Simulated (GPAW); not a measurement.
An input for GPAW 26.7.0 (GeCl2 (2H monolayer)):

```python
import json
import numpy as np
from gpaw.mpi import world
from ase import Atoms
from gpaw import GPAW, PW, FermiDirac

atoms = Atoms(['Ge', 'Cl', 'Cl'],
    cell=[[3.7775511258, 0.0000000000, 0.0000000000],
      [-1.8887755629, 3.2714552390, 0.0000000000],
      [0.0000000000, 0.0000000000, 13.8000000000]],
    scaled_positions=[[0.3333333333, 0.6666666667, 0.5000000000],
      [0.6666666667, 0.3333333333, 0.6187656178],
      [0.6666666667, 0.3333333333, 0.3812343822]],
    pbc=(True, True, False))
calc = GPAW(mode=PW(450),
    xc='GLLBSC',
    kpts={'size': (9, 9, 1), 'gamma': True},
    occupations=FermiDirac(0.001),
    nbands=-7,
    convergence={'bands': -3},
    maxiter=120,
    txt='gllbsc.txt')
atoms.calc = calc
atoms.get_potential_energy()
homo, lumo = calc.get_homo_lumo()
response = calc.hamiltonian.xc.response
dxc_pot = response.calculate_discontinuity_potential(homo, lumo)
ks_gap, dxc = response.calculate_discontinuity(dxc_pot)
res = {'ks_gap': ks_gap, 'dxc': dxc}

if world.rank == 0:
    with open('result.json', 'w') as f:
        json.dump(res, f, default=lambda x: x.tolist())
```

```sh
mpirun -n 8 gpaw python run.py
```

The stored states that it reads are on a 9×9×1 mesh. The cell holds 3 atoms: 1 Ge and 2 Cl. Cell: a = 3.778 Å, b = 3.778 Å, c = 13.800 Å, α = 90.0°, β = 90.0°, γ = 120.0°. Vacuum lies along c.

Q: Estimate wall time and host memory on 8 MPI ranks of Intel Xeon Platinum 8375C at 2.90GHz (Ice Lake), shared host.

It took 22 s; on shared hardware allow 11 s to 44 s. Peak host memory was 1.4 GiB.

[Paths, hosts, dates, memory and timing lines, banners, echoed tables and standing remarks are left out of the program output.]

[Logs are printed without paths, hosts, clocks, repeated set-up lines and the standing remarks that a program may print on its own settings, such as how far it seeks lower states.]

[Runs of the session that timed out or met a known fault of the program may be left out.]

[Hosts, paths, dates, database ids (printed as entryN), source tags and the programs' standing remarks are cut or masked in the printed files.]
